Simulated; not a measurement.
# Simulated STM of Cr monolayer on Nb(110), started antiferromagnetic, part 3 of 3

What would an STM show on Cr monolayer on Nb(110), started antiferromagnetic at several biases?

Plane-wave DFT, PBE, built-in PAW (the session's first sound run).

So far, work function, upper face (eV): step 2 (relaxation, PBE) 3.94; step 3 (band densities for the images, PBE) 3.93; step 4 (another functional: hamiltonian.xc = "lda") 4.25; step 5 (another functional: hamiltonian.xc = "rpbe") 3.77.

## 7. The same run with other settings: accuracy = "high"

Another changed input: it repeats the earlier run that gave the images with accuracy to high; its output block differs too.

Contents of input.yaml:

```yaml
crystal:
  lattice:
    - [4.6669047558, 0.0, 0.0]
    - [0.0, 3.3, 0.0]
    - [0.0, 0.0, 26.1203839893]
  atoms:
    - { symbol: Nb, position: [0.0, 0.0, 0.3254163493] }
    - { symbol: Nb, position: [0.5, 0.5, 0.3254163493] }
    - { symbol: Nb, position: [0.0, 0.5, 0.4147508851] }
    - { symbol: Nb, position: [0.5, 0.0, 0.4147508851] }
    - { symbol: Nb, position: [0.0, 0.0, 0.5046405409] }
    - { symbol: Nb, position: [0.5, 0.5, 0.5046405575] }
    - { symbol: Nb, position: [0.0, 0.5, 0.5946384038] }
    - { symbol: Nb, position: [0.5, 0.0, 0.594638421] }
    - { symbol: Cr, position: [0.0, 0.0, 0.6750540191], spin: 3.0 }
    - { symbol: Cr, position: [0.5, 0.5, 0.6750540347], spin: -3.0 }
magnetization:
  spin_polarized: true
kpoints:
  mp_grid: { grid: [14, 18, 1] }
hamiltonian:
  xc: pbe
scf:
  occupations: { method: fermi_dirac, width: 0.05 }
  convergence: { dr2_threshold: 1.0e-09 }
  n_extra_bands: 22
efield:
  axis: 3
  dipole_correction: true
  ramp_position: 0.97
  ramp_width: 0.06
output:
  band_densities: [{ e_range: [-1.0, 0] }, { e_range: [0, 1.0] }]
  write_potential: true
  write_density: true
  volumetric_format: npy
accuracy: high
```

Command:

```
> dft run input.yaml --threads 8 --pin off --max-ram 12288MiB --backend cpu --events-out ev --progress --plain --runs-dir out
```

Run time: 3.1 min. Hardware: 8 threads of Arm Neoverse V2, shared host; peak memory 5.8 GiB; 24 min of CPU time.

This step gave:

| Quantity | Value |
| --- | --- |
| energy at zero smearing | -43168.7052 eV |
| work function, upper face | 3.927 eV |
| work function, lower face | 4.549 eV |
| dipole along the normal | 0.05288 e·Å |
| decay constant at -1 V | 1.100 Å⁻¹ |
| decay constant at +1 V | 0.9604 Å⁻¹ |
| step between the vacuum levels | -0.6213 eV |

Tip height over the top atom over a1 and a2. Constant current at the density 7.410e-04 e/Å^3, sample bias -1 V.

Ten even steps from '0' (2.991 Å) to '9' (3.008 Å):
```
225899741014799852
125899741014799852
125899741014799852
125799741014799752
124799741014799742
014799741014799741
014799741014799741
014799741114799741
014799742124799741
014799752125799741
014799852125899741
014799852125899741
014799852125899741
014799852125899741
014799852125899741
014799852125899741
014799752125799741
014799742124799741
014799741114799741
014799741014799741
014799741014799741
124799741014799742
125799741014799752
125899741014799852
125899741014799852
225899741014799852
225899741014799852
```
Columns: a1 from 0 to 0.944; rows upwards: a2 from 0 to 0.963.

Tip height over the top atom over a1 and a2. Constant current at the density 7.410e-04 e/Å^3, sample bias -1 V, tip polarisation 0.4 along the up spin.

Values in Å, 12 rows by 16 columns, each cell a mean:
```
3.05 3.05 3.04 3.04 3.02 3.00 2.98 2.97 2.96 2.97 2.99 3.01 3.02 3.04 3.05 3.05
3.04 3.04 3.04 3.03 3.02 3.00 2.98 2.96 2.96 2.96 2.98 3.00 3.02 3.03 3.04 3.04
3.04 3.03 3.03 3.02 3.01 2.99 2.97 2.95 2.95 2.96 2.97 2.99 3.01 3.02 3.03 3.04
3.03 3.03 3.02 3.01 3.00 2.98 2.96 2.94 2.94 2.95 2.96 2.98 3.00 3.01 3.02 3.03
3.02 3.02 3.01 3.01 2.99 2.97 2.95 2.94 2.93 2.94 2.95 2.97 2.99 3.01 3.02 3.02
3.02 3.02 3.01 3.00 2.99 2.97 2.95 2.93 2.93 2.93 2.95 2.97 2.99 3.00 3.01 3.02
3.02 3.02 3.01 3.00 2.99 2.97 2.95 2.93 2.93 2.94 2.95 2.97 2.99 3.00 3.01 3.02
3.02 3.02 3.02 3.01 2.99 2.98 2.96 2.94 2.93 2.94 2.96 2.98 3.00 3.01 3.02 3.02
3.03 3.03 3.03 3.02 3.00 2.98 2.96 2.95 2.94 2.95 2.97 2.99 3.01 3.02 3.03 3.03
3.04 3.04 3.03 3.03 3.01 2.99 2.97 2.96 2.95 2.96 2.98 3.00 3.01 3.03 3.04 3.04
3.05 3.05 3.04 3.03 3.02 3.00 2.98 2.97 2.96 2.97 2.98 3.00 3.02 3.03 3.04 3.05
3.05 3.05 3.05 3.04 3.02 3.01 2.99 2.97 2.96 2.97 2.99 3.01 3.03 3.04 3.05 3.05
```
Columns: a1 from 0 to 0.944; rows upwards: a2 from 0 to 0.963.

Tip height over the top atom over a1 and a2. Constant current at the density 1.720e-03 e/Å^3, sample bias +1 V.

Ten even steps from '0' (2.974 Å) to '9' (3.019 Å):
```
999875310001357899
999875320002357899
888765421112456788
877765432123456777
777765533333556777
566665544444556666
455566655555666555
334556666666665543
223456777777765432
112456788888765421
012357789998775321
001357899999875310
001357899999875310
001357899999875310
001357899999875310
012357789998775321
112456788888765421
223456777777765432
334556666666665543
455566655555666555
566665544444556666
777765533333556777
877765432123456777
888765421112456788
999875320002357899
999875310001357899
999875310001357899
```
Columns: a1 from 0 to 0.944; rows upwards: a2 from 0 to 0.963.

Tip height over the top atom over a1 and a2. Constant current at the density 1.720e-03 e/Å^3, sample bias +1 V, tip polarisation 0.4 along the up spin.

Ten even steps from '0' (2.91 Å) to '9' (3.10 Å):
```
999864310001346899
998764310001346789
998764310001346789
998764310001346789
888754210001245788
887654210001245678
877654210001245677
777653210001235677
776543210001234567
666543210001234566
666543210001234566
665543210001234556
665543210001234556
665543210001234556
665543210001234556
666543210001234566
666543210001234566
776543210001234567
777653210001235677
877654210001245677
887654210001245678
888754210001245788
998764310001346789
998764310001346789
998764310001346789
999864310001346899
999864310001346899
```
Columns: a1 from 0 to 0.944; rows upwards: a2 from 0 to 0.963.

```tsv
quantity	this run	earlier run	difference
work function, upper face (eV)	3.927	3.927	2.8e-4
work function, lower face (eV)	4.549	4.549	-8.8e-5
dipole along the normal (e·Å)	0.05288	0.05291	-3.0e-5
decay constant at -1 V (Å⁻¹)	1.100	1.101	-5.5e-4
corrugation at -1 V, setpoint from 3 Å (Å)	0.01680	0.01673	7.0e-5
corrugation at -1 V, setpoint from 3 Å, polarised tip (Å)	0.1260	0.1252	8.0e-4
decay constant at +1 V (Å⁻¹)	0.9604	0.9610	-6.1e-4
corrugation at +1 V, setpoint from 3 Å (Å)	0.04555	0.04512	4.3e-4
```

Nothing in the table moves by 0.01 in its unit (for the dipole 0.5 % and 5e-5 e·Å). The run took 16 SCF cycles against 15.

## 8. Results

```json
{"work function": "3.93 eV", "filled states, sample bias -0.3 V, setpoint the mean density at 3 Å": "corrugation 0.040 Å, highest 1.2 Å off the nearest upper atom (Cr)", "filled states, sample bias -0.3 V, setpoint the mean density at 5 Å": "corrugation 0.0087 Å, too flat to name a site", "filled states, sample bias -1 V, setpoint the mean density at 3 Å": "corrugation 0.017 Å, highest 1.2 Å off the nearest upper atom (Cr)", "filled states, sample bias -1 V, setpoint the mean density at 5 Å": "corrugation 0.0070 Å, too flat to name a site", "filled states, sample bias -2 V, setpoint the mean density at 3 Å": "corrugation 0.027 Å, highest 0.9 Å off the nearest upper atom (Nb)", "filled states, sample bias -2 V, setpoint the mean density at 5 Å": "corrugation 0.0099 Å, too flat to name a site", "empty states, sample bias +0.3 V, setpoint the mean density at 3 Å": "corrugation 0.037 Å, highest over Cr", "empty states, sample bias +0.3 V, setpoint the mean density at 5 Å": "corrugation 0.0012 Å, too flat to name a site", "empty states, sample bias +1 V, setpoint the mean density at 3 Å": "corrugation 0.045 Å, highest over Cr", "empty states, sample bias +1 V, setpoint the mean density at 5 Å": "corrugation 0.0019 Å, too flat to name a site", "empty states, sample bias +2 V, setpoint the mean density at 3 Å": "corrugation 0.050 Å, highest over Cr", "empty states, sample bias +2 V, setpoint the mean density at 5 Å": "corrugation 0.0021 Å, too flat to name a site"}
```

**Reading.** The bright spots lie over a site between the upper atoms or, by bias and height, over a point to the side of Nb in the filled states and over Cr in the empty states, with corrugations from 0.0012 to 0.050 Å. Between 3 and 5 Å the density falls as exp(−2κz) with κ from 0.86 to 1.13 Å⁻¹, so the current drops by a factor of 5.6 to 9.6 per ångström. A spin-polarised tip changes the corrugation; over all biases run the largest change is from 0.045 to 0.19 Å. Atoms of opposite moment, alike to a plain tip, then look different. The Tersoff-Hamann model takes an s-wave tip and leaves out forces between tip and sample. The in-plane cell was held at the value typed in, not relaxed. The magnetic order is the one reached from the typed start; other orders were not compared. Spin-orbit coupling is left out.

[Logs are printed without paths, hosts, clocks, repeated set-up lines and the standing remarks that a program may print on its own settings, such as how far it seeks lower states.]

[Hosts, paths, dates, database ids (printed as entryN), source tags and the programs' standing remarks are cut or masked in the printed files.]
